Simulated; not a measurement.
# Simulated STM of 1T-MnSTe, 2 layers, AA

What would an STM show on 1T-MnSTe, 2 layers, AA at several biases?

Method: plane-wave DFT, r2SCAN-D4, built-in PAW, in the first sound run; inputs show where later runs differ.

In doubt: warnings of the run leave room for a lower electronic state, so energies may not be the lowest and differences between runs may mislead.

## 1. The structure

The cell holds 6 atoms: 2 Te, 2 Mn and 2 S. Cell: a = 3.555 Å, b = 3.555 Å, c = 48.372 Å, α = 90.0°, β = 90.0°, γ = 120.0°. Vacuum lies along c.

## 2. Relaxation

The starting cell is a guess, so the in-plane lattice and the atoms are relaxed first, with the slab cut off from its images along the normal.

The input, input.yaml:

```yaml
crystal:
  lattice:
    - [3.555203, 0.0, 0.0]
    - [-1.7776015, 3.0788961136, 0.0]
    - [0.0, 0.0, 48.3723000381]
  atoms:
    - { symbol: Te, position: [0.6666666667, 0.3333333333, 0.4103588207] }
    - { symbol: Mn, position: [0.0, 0.0, 0.4450416938], spin: 4.0 }
    - { symbol: S, position: [0.3333333333, 0.6666666667, 0.4674400432] }
    - { symbol: Te, position: [0.6666666667, 0.3333333333, 0.5325599568] }
    - { symbol: Mn, position: [0.0, 0.0, 0.5672428298], spin: -4.0 }
    - { symbol: S, position: [0.3333333333, 0.6666666667, 0.5896411793] }
  periodic: [true, true, false]
magnetization:
  spin_polarized: true
kpoints:
  mp_grid: { grid: [9, 9, 1] }
hamiltonian:
  xc: r2scan
  dispersion: d4
scf:
  occupations: { method: fermi_dirac, width: 0.05 }
  convergence: { dr2_threshold: 1.0e-09 }
relax:
  f_tol: 0.015
  max_steps: 90
  cell: {}
output:
  write_potential: true
  write_density: true
  volumetric_format: npy
```

Command:

```
$ dft run input.yaml --threads 4 --pin off --max-ram 6144MiB --backend cpu --events-out ev --progress --plain --runs-dir out
```

Numbers of over 12 decimals in the logs are rounded to 6 here.

Log:

```text
Warning: relax.cell: scf.convergence.dr2_threshold = 1e-9 eV is looser than the 1.72089992507e-10 eV advised for a relaxation that steers and ends on the stress (1e-10 eV for each atom of the cell: 6, times the square of relax.cell.stress_2d_tol = 0.05 N/m over 18.7 Å (the atoms' height at the walk's start and 5 Å past either face), 2.678e-2 GPa, over a crystal's default 0.05). What an SCF threshold leaves in a stress goes as its square root, and in the free energy as the threshold itself, and one threshold admits the most on a small cell: [figures from the program's tests cut] Set scf.convergence.dr2_threshold to 1.72089992507e-10 eV or tighter. [rest of the remark cut]
Engine: dft, aarch64-unknown-linux-gnu
Pseudopotentials: kind: paw
Pseudopotential: Te, paw, valence charge 16, recommended cutoff 500 eV (meta_gga), Te.paw
Pseudopotential: Mn, paw, valence charge 15, recommended cutoff 500 eV (meta_gga), Mn.paw
Pseudopotential: S, paw, valence charge 6, recommended cutoff 500 eV (meta_gga), S.paw
Functional definition: r2SCAN
  parameter k0 = 0.174
  parameter k1 = 0.065
  parameter a1 = 4.9479
  exchange = r2scan_x(k0 = k0, k1 = k1, a1 = a1)
  correlation = r2scan_c
Crystal: 6 atoms, lattice volume = 529.488 Å³
Basis set: ecut = 500 eV, 13569 PW (Γ), exchange–correlation on 108×108×1440 points (64 copies of the dense FFT grid, shifted against one another)
Bands: 50, of which v1, the nominal top of the filled ones, is band 37 counted from 1 (36 counted from 0)
Symmetry: 6 space group operations
Space group: P3m1 (ITA 156), of the structure as read, at distance tolerance 8.1e-5 Å
Magnetic group: BNS 156.49 (UNI 1279), of the structure as read, at distance tolerance 8.1e-5 Å
k-points: 12 of 81 (time reversal used)
Non-local potential: Te, projectors of the file, l = 0: 2, l = 1: 2, l = 2: 2, l = 3: 2
Non-local potential: Mn, projectors of the file, l = 0: 3, l = 1: 2, l = 2: 3, l = 3: 1
Non-local potential: S, projectors of the file, l = 0: 2, l = 1: 2, l = 2: 2
PAW form: soft (Blöchl's): semilocal exchange-correlation on the pseudo side does not see the compensation charge
PAW frozen core: Te, regenerated for the run's functional (the file was generated under x = pbe(κ = 0.804, μ = 0.219515), c = pbe(β = 0.066725))
PAW frozen core: Mn, regenerated for the run's functional (the file was generated under x = pbe(κ = 0.804, μ = 0.219515), c = pbe(β = 0.066725))
PAW frozen core: S, regenerated for the run's functional (the file was generated under x = pbe(κ = 0.804, μ = 0.219515), c = pbe(β = 0.066725))
PAW one-centre angular grid: Te, 590 points (default); XC on 160 Gauss nodes
PAW one-centre angular grid: Mn, 590 points (default); XC on 160 Gauss nodes
PAW one-centre angular grid: S, 302 points (default); XC on 160 Gauss nodes
Initial density: superposition of atomic densities (neutral atoms: chi_scale 0, normalization atom)
Starting moments: Σ|m| = 8 μB on 2 of 6 sites
Starting magnetic order: compensated ferrimagnet; no operation exchanges its spin sublattices
Initial wavefunctions: pseudopotential atomic-orbital guess
Functional: x = r2scan, c = r2scan; τ floored in thin density (d = 2e-4 eV/Å³)
SCF iter   1: F=—  HF=-23612.536716 eV  |F-HF|=—  |Δ(HF+E_count)|=         —  Δρ=1.12e-2 (↑1.11e-2 ↓1.12e-2)  dr2=5.59e0  dr2_τ=3.07e-2  dr2_m=2.02e-1  M=0.003 μB ∫|m|=8.364 μB  β_m=0.30  ethr=3.10e-3  ⟨swp⟩=16.0  Hψ=8480  notcnv=0  defer=23
Mixer restart at iter 1: flushing history
preconditioner: auto → Resta (q_TF=auto, 1.965 Å⁻¹)  ε∞=2.1  [insulator: Δε(μ)=0.165 eV  Ē_g=9.680 eV  σ=0.050 eV  W_gap=0.56  n_scr=30 (ndim 8)  ℏωp=9.9 eV  f_vac=0.738  D(μ)=2.36/eV (n_scr^D=12)  ε∞_Penn≈2.1  vacuum switching on, ρ_ref=6.8e-3 e/Å³]
spin=Collinear: Resta preconditioning applied to the charge; magnetization (m = ρ↑ − ρ↓) channel mixes plain (no charge-response kernel on spin).
SCF iter   2: F=—  HF=-23613.492093 eV  |F-HF|=—  |Δ(HF+E_count)|=   9.55e-1  Δρ=1.27e-2 (↑1.27e-2 ↓1.16e-2)  dr2=7.18e1  dr2_τ=3.20e-2  dr2_m=3.00e-1  M=1.403 μB ∫|m|=8.531 μB  β_m=0.30  ethr=3.10e-3  ⟨swp⟩=4.2  Hψ=2263  notcnv=0  defer=138  κ⁻¹=1.0e0(r=1)
preconditioner: auto → LDOS  [metal: Δε(μ)=0.036 eV  Ē_g=9.156 eV  σ=0.050 eV  W_gap=0.18  n_scr=30 (ndim 8)  ℏωp=9.9 eV  f_vac=0.739  D(μ)=2.94/eV (n_scr^D=14)]
spin=Collinear: LDOS preconditioning applied to the charge; magnetization (m = ρ↑ − ρ↓) channel mixes plain (no charge-response kernel on spin).
SCF iter   3: F=—  HF=-23612.685847 eV  |F-HF|=—  |Δ(HF+E_count)|=   8.06e-1  Δρ=7.26e-3 (↑7.26e-3 ↓7.19e-3)  dr2=1.21e0  dr2_τ=3.21e-3  dr2_m=1.11e-1  M=0.157 μB ∫|m|=8.321 μB  β_m=0.78  ethr=3.10e-3  ⟨swp⟩=3.3  Hψ=1897  notcnv=0  defer=130  κ⁻¹=1.6e-3(r=2)
SCF iter   4: F=—  HF=-23613.021509 eV  |F-HF|=—  |Δ(HF+E_count)|=   3.36e-1  Δρ=3.11e-3 (↑3.11e-3 ↓2.24e-3)  dr2=3.31e-1  dr2_τ=1.14e-3  dr2_m=1.10e-2  M=0.200 μB ∫|m|=8.236 μB  β_m=0.48  ethr=1.64e-3  ⟨swp⟩=3.7  Hψ=2448  notcnv=0  defer=146  κ⁻¹=2.1e-4(r=3)
SCF iter   5: F=—  HF=-23613.111069 eV  |F-HF|=—  |Δ(HF+E_count)|=   8.96e-2  Δρ=1.69e-3 (↑1.69e-3 ↓1.16e-3)  dr2=2.47e-2  dr2_τ=4.05e-4  dr2_m=6.47e-3  M=0.115 μB ∫|m|=8.148 μB  β_m=1.00  ethr=4.47e-4  ⟨swp⟩=3.0  Hψ=2021  notcnv=0  defer=144  κ⁻¹=1.3e-4(r=4)
SCF iter   6: F=—  HF=-23613.167192 eV  |F-HF|=—  |Δ(HF+E_count)|=         —  Δρ=1.89e-3 (↑1.89e-3 ↓1.73e-3)  dr2=8.18e-3  dr2_τ=2.63e-4  dr2_m=1.48e-2  M=0.092 μB ∫|m|=7.911 μB  β_m=1.00  ethr=3.34e-5  ⟨swp⟩=3.0  Hψ=2311  notcnv=0  defer=144  κ⁻¹=1.3e-4(r=4)
SCF iter   7: F=—  HF=-23613.168588 eV  |F-HF|=—  |Δ(HF+E_count)|=   1.40e-3  Δρ=6.92e-4 (↑6.92e-4 ↓6.50e-4)  dr2=2.85e-3  dr2_τ=4.57e-5  dr2_m=1.58e-3  M=0.101 μB ∫|m|=7.831 μB  β_m=1.00  ethr=1.11e-5  ⟨swp⟩=2.5  Hψ=2199  notcnv=0  defer=144  κ⁻¹=4.2e-5(r=5)
SCF iter   8: F=—  HF=-23613.178301 eV  |F-HF|=—  |Δ(HF+E_count)|=   9.71e-3  Δρ=2.74e-4 (↑2.65e-4 ↓2.74e-4)  dr2=8.58e-4  dr2_τ=7.59e-6  dr2_m=1.30e-4  M=0.108 μB ∫|m|=7.767 μB  β_m=1.00  ethr=3.85e-6  ⟨swp⟩=3.2  Hψ=2335  notcnv=0  defer=144  κ⁻¹=1.6e-6(r=6)
SCF iter   9: F=—  HF=-23613.187766 eV  |F-HF|=—  |Δ(HF+E_count)|=   9.46e-3  Δρ=8.01e-5 (↑8.01e-5 ↓7.93e-5)  dr2=1.10e-4  dr2_τ=1.67e-6  dr2_m=8.24e-6  M=0.116 μB ∫|m|=7.724 μB  β_m=1.00  ethr=1.16e-6  ⟨swp⟩=3.0  Hψ=2651  notcnv=0  defer=144  κ⁻¹=1.9e-7(r=7)
SCF iter  10: F=—  HF=-23613.189400 eV  |F-HF|=—  |Δ(HF+E_count)|=   1.63e-3  Δρ=5.51e-5 (↑4.83e-5 ↓5.51e-5)  dr2=2.39e-5  dr2_τ=2.55e-7  dr2_m=5.36e-6  M=0.116 μB ∫|m|=7.725 μB  β_m=1.00  ethr=1.48e-7  ⟨swp⟩=3.1  Hψ=2504  notcnv=0  defer=144  κ⁻¹=4.2e-8(r=8)
[...]
SCF iter  10: F=—  HF=-23613.282234 eV  |F-HF|=—  |Δ(HF+E_count)|=   6.72e-8  Δρ=2.50e-7 (↑2.28e-7 ↓2.50e-7)  dr2=4.94e-9  dr2_τ=2.81e-11  dr2_m=5.58e-11  M=0.121 μB ∫|m|=8.054 μB  β_m=1.00  ethr=3.11e-11  ⟨swp⟩=1.9  Hψ=1474  notcnv=0  κ⁻¹=1.5e-5(r=8)
SCF iter  11: F=—  HF=-23613.282234 eV  |F-HF|=—  |Δ(HF+E_count)|=   1.40e-8  Δρ=9.23e-8 (↑9.23e-8 ↓5.59e-8)  dr2=1.32e-10  dr2_τ=7.31e-13  dr2_m=1.00e-11  M=0.121 μB ∫|m|=8.054 μB  β_m=1.00  ethr=6.68e-12  ⟨swp⟩=2.3  Hψ=1586  notcnv=0  κ⁻¹=4.1e-5(r=8)
iter 12 met the thresholds in force, and the SCF goes on: an eigenvalue changes by 7.09 meV, over its tolerance of 1.10 meV (output.eigenvalues, Limitations)
SCF iter  12: F=-23613.282234 eV  HF=-23613.282234 eV  |F-HF|=6.18e-10  |Δ(HF+E_count)|=  7.79e-10  Δρ=8.96e-8 (↑7.58e-8 ↓8.96e-8)  dr2=1.82e-10  dr2_τ=4.88e-13  dr2_m=1.87e-12  M=0.121 μB ∫|m|=8.054 μB  β_m=1.00  ethr=1.00e-12  ⟨swp⟩=14.0  Hψ=8553  notcnv=0  κ⁻¹=3.6e-5(r=8)
iter 13 met the thresholds in force, and the SCF goes on: an eigenvalue changes by 5.20 meV, over its tolerance of 1.10 meV (output.eigenvalues, Limitations)
SCF iter  13: F=-23613.282234 eV  HF=-23613.282234 eV  |F-HF|=2.15e-10  |Δ(HF+E_count)|=  2.84e-10  Δρ=7.06e-8 (↑6.21e-8 ↓7.06e-8)  dr2=1.64e-10  dr2_τ=3.31e-13  dr2_m=5.60e-13  M=0.121 μB ∫|m|=8.054 μB  β_m=1.00  ethr=1.00e-12  ⟨swp⟩=8.0  Hψ=5920  notcnv=0
Mixer restart at iter 13: flushing history
SCF iter  14: F=-23613.282234 eV  HF=-23613.282234 eV  |F-HF|=2.94e-9  |Δ(HF+E_count)|=  6.04e-10  Δρ=9.47e-8 (↑5.79e-8 ↓9.47e-8)  dr2=2.69e-9  dr2_τ=6.78e-13  dr2_m=9.27e-12  M=0.121 μB ∫|m|=8.054 μB  β_m=1.00  ethr=1.00e-12  ⟨swp⟩=1.0  Hψ=1201  notcnv=0  κ⁻¹=1.0e0(r=1)
SCF iter  15: F=-23613.282234 eV  HF=-23613.282234 eV  |F-HF|=1.42e-10  |Δ(HF+E_count)|=  1.06e-10  Δρ=5.66e-8 (↑4.63e-8 ↓5.66e-8)  dr2=3.51e-10  dr2_τ=2.65e-13  dr2_m=1.27e-12  M=0.121 μB ∫|m|=8.054 μB  ethr=1.00e-12  ⟨swp⟩=9.2  Hψ=6148  notcnv=0
SCF 6 converged in 15 iterations: F = -23613.282234 eV  dr2 = 3.51e-10
relax step   6: F+E_penalty+E_count = -23613.28223394 eV  Δ(F+E_penalty+E_count) = -9.178e-5 eV  max|allowed force component| = 3.884e-3 eV/Å  Δτ_max = 0.0000 Å  P = -0.003 N/m  Ω = 530.754 Å³  fix = [c, alpha, beta]  reactions: c -0.000 N/m  stress off target by 3.24e-3 N/m on what of the cell is left free  SCF on the basis re-selected at this cell (its energy is not comparable with the rows above)  (15 SCF iters)
basis re-selected at this cell: Δ(F+E_penalty+E_count) = -9.178e-5 eV, ΔP = +0.001 N/m vs the last step (what re-selecting the basis moved, of the pressure what is left beyond the Pulay correction that the steps carried, after the strain that the cell walked since its last selection, with what the two solves' SCF thresholds leave and, on support functions, any second-order correction that the steps lacked; it is no m [...]
WARN: The output density's exchange-correlation potential varies sharply where the density is thin. Do not read a vacuum level from v_tot or v_xc, or from such a field of the output density. On a cell that repeats whose density bears no net charge and no dipole along the vacuum's axis use v_es (v_loc + v_h of the components); under efield.dipole_correction with no amplitude use v_es + v_field, which holds any externa [...]
WARN: an SCF from ferromagnetic starting moments (0.00, -4.00, 0.00, 0.00, -4.00, 0.00 Bohr magnetons, atom by atom) was not made, by what the run has read of turns of its moments that order reads lower: the deck asks for what bars it, or types moments that do (magnetization.spin_polarized, in the input reference, names some of the keys), or the run goes by scf.lower_state_search: light, the default, which as a rule tries one only behind a close that has lost an order of both signs, or on which an open d or half-filled 4f shell of a PAW file has lost a moment that was set nearer to Hund's than to what is left; [rest of the remark cut]
SCF converged after 15 iterations
Stability not checked: this state was not tested for a lower state beside it, because the mixer in use, unlike msr1, does not test its closes by its own steps (another_mixer; see scf.mixing.algorithm and scf.lower_state_search)
an eigenvalue changed by more than its tolerance at an iteration that met the thresholds in force, so the SCF went on 2 times, its first undamped step at iteration 13: the last check found none over its tolerance
Magnetization: 0.1212 μB (37.0606 up, 36.9394 down)
Absolute magnetization: 8.0574 μB (∫|ρ↑−ρ↓|, with the PAW one-centre terms)
Spin contamination: 3.6766 ħ² per cell (⟨S²⟩ above its minimum at these occupations)
Per-site moments (μB) at R_I (Å): [(-0.189401, 1.114397), (3.328741, 0.974895), (-0.043570, 0.974895), (0.190606, 1.110588), (-3.253333, 0.973604), (0.062161, 0.973604)]
Free energy (F): -23613.282234 eV
Harris-Foulkes:  -23613.282234 eV  (|F-HF|=1.42e-10)
Internal energy: -23613.265751 eV  (E = F + TS)
E sigma→0 (E₀):  -23613.273993 eV
Entropy (-TS):   -0.016483 eV (-2.747 meV/atom)
Fermi energy:    -5.324554 eV
--- Per-component energies (eV) ---
  E_band       = -2280.851751
  E_kinetic    = 1176.164427
  E_local      = -381753.176497  (includes V_loc(G=0)·N_el)
  E_nonlocal   = -70.976862
  E_hartree    = 190240.622747
  E_xc         = -631.061568
  E_vxc        = -731.933908  (∫ρ·V_xc dr)
  E_paw        = -13216.060331  (= ΣΔE_a)
  E_vpaw       = -1426.668657  (= ΣTr[D̂ρ^β])
  E_aug_tail   = -0.000084  (compensation charges beyond the density's cutoff)
  E_vtau       = 44.493664  (kinetic-family band-sum trace: ∫τ·v_τ [+ j·A + Jᵃ·Aᵃ] dr)
  E_ewald      = 180642.173843
  E_disp       = -0.735517  (pairwise vdW)
  E_core_change = -0.215909  (= ΣΔE_core)
  E_smearing   = -0.016483  (= −TS)
  E_closure    = -0.000000  (closes the sum)
  Σ components = -23613.282234   (vs F -23613.282234, Δ=0.00e0)
--- Forces (eV/Å), atoms counted from 1 ---
  atom   1  Te     0.00000000     0.00000000     0.00284187
  atom   2  Mn     0.00000000     0.00000000     0.00344132
  atom   3  S      0.00000000     0.00000000    -0.00388590
  atom   4  Te     0.00000000     0.00000000    -0.00196585
  atom   5  Mn     0.00000000     0.00000000     0.00185180
  atom   6  S      0.00000000     0.00000000    -0.00229398
  max |Σ_I F_I| component: 1.07e-5 eV/Å
--- 2D stress c σ (N/m, compression-positive) ---
       -0.003241      -0.000000       0.000000
       -0.000000      -0.003241       0.000000
        0.000000       0.000000      -0.000000
  P = ½ c Tr σ = -0.0032 N/m
--- Band table (eV; the first three rows and the last of 24) ---
  k-point 0 ↑: bands = [... 33 lower, -5.0656, -5.0656, -4.6753, -4.6753, -4.2144, -4.2144, -3.4507, -3.0287, ... 9 higher]
  k-point 1 ↑: bands = [... 33 lower, -5.7863, -5.4312, -5.2835, -5.1888, -4.1508, -3.9951, -3.7598, -3.2438, ... 9 higher]
  k-point 2 ↑: bands = [... 33 lower, -6.6632, -5.9980, -5.9146, -5.7324, -5.0657, -4.2009, -3.6128, -3.4265, ... 9 higher]
  k-point 11 ↓: bands = [... 33 lower, -7.8013, -7.7861, -7.6523, -7.2924, -5.5081, -4.2431, -3.7875, -3.7696, ... 9 higher]
  the weakly bound empty levels are not read free of the cell's end (no_gap_told)
--- Relaxed structure (5 steps of the walk, 5 accepted, 1 SCFs on fresh bases) ---
  F+E_penalty+E_count = -23613.28223394 eV   max|allowed force component| = 3.884e-3 eV/Å   (the final SCF, on the basis selected at the relaxed cell)
  cell:  # Å, volume = 530.7536 Å³
    - [3.559449, 0, 0]
    - [-1.779725, 3.082573, 0]
    - [0, 0, 48.3723000381]
  atoms:
    - { symbol: Te, position: [0.666667, 0.333333, 0.405776] }
    - { symbol: Mn, position: [-3.0341300383039246e-18, 0, 0.442029] }
    - { symbol: S, position: [0.333333, 0.666667, 0.466158] }
    - { symbol: Te, position: [0.666667, 0.333333, 0.534136] }
    - { symbol: Mn, position: [2.8711335120792576e-18, 0, 0.570094] }
    - { symbol: S, position: [0.333333, 0.666667, 0.594092] }
```

Wall time 5.6 min (4 threads of Arm Neoverse V2, shared host); peak memory 2.4 GiB.

Step by step:

| step | energy less that of the first step (eV) | largest force component (eV/Å) | volume (Å³) |
| --- | --- | --- | --- |
| 1 | 0.0000 | 0.7049 | 529.49 |
| 2 | -0.0687 | 0.4568 | 527.21 |
| 3 | -0.0839 | 0.1448 | 531.94 |
| 4 | -0.0915 | 0.0694 | 531.34 |
| 5 | -0.0922 | 0.0039 | 530.75 |
| 6* | -0.0923 | 0.0039 | 530.75 |

Relaxation steps marked * repeat the geometry before them on a plane-wave basis chosen anew for their cell, so energy and pressure can jump there.

The run keeps the 6 symmetry operations that it works with, so distortions that break them were not tested.

| cell as run | before | after | change |
| --- | --- | --- | --- |
| a (Å) | 3.555 | 3.559 | +0.1 % |
| b (Å) | 3.555 | 3.559 | +0.1 % |

The atoms that moved most (Å, along periodic axes as changes of fractional coordinates times the final cell, across vacuum about the mean position):

| atom | dx | dy | dz | length |
| --- | --- | --- | --- | --- |
| Te1 | 0.000 | 0.000 | -0.222 | 0.222 |
| S6 | 0.000 | 0.000 | 0.215 | 0.215 |
| Mn2 | 0.000 | 0.000 | -0.146 | 0.146 |
| Mn5 | 0.000 | 0.000 | 0.138 | 0.138 |
| Te4 | 0.000 | 0.000 | 0.076 | 0.076 |
| S3 | 0.000 | 0.000 | -0.062 | 0.062 |

Final coordinates:

```xyz
6
Lattice="3.5594 0.0000 0.0000 -1.7797 3.0826 0.0000 0.0000 0.0000 48.3723" Properties=species:S:1:pos:R:3
Te    1.7797    1.0275   19.6283
Mn    0.0000    0.0000   21.3820
S     0.0000    2.0550   22.5491
Te    1.7797    1.0275   25.8374
Mn    0.0000    0.0000   27.5768
S     0.0000    2.0550   28.7376
```

Numbers from this step:

```yaml
energy_at_zero_smearing: -23613.2740 eV
total_moment: 0.1212 μB
site_moments: -0.1894, 3.329, -0.04357, 0.1906, -3.253, 0.06216 μB
```

Site moment by atom:

| atom | site moment (μB) |
| --- | --- |
| Te1 | -0.19 |
| Mn2 | 3.33 |
| S3 | -0.04 |
| Te4 | 0.19 |
| Mn5 | -3.25 |
| S6 | 0.06 |

The lattice constant a goes from 3.555 to 3.559 Å.

(Part 1 of 3 ends here.)

[Logs are printed without paths, hosts, clocks, repeated set-up lines and the standing remarks that a program may print on its own settings, such as how far it seeks lower states.]

[Hosts, paths, dates, database ids (printed as entryN), source tags and the programs' standing remarks are cut or masked in the printed files.]
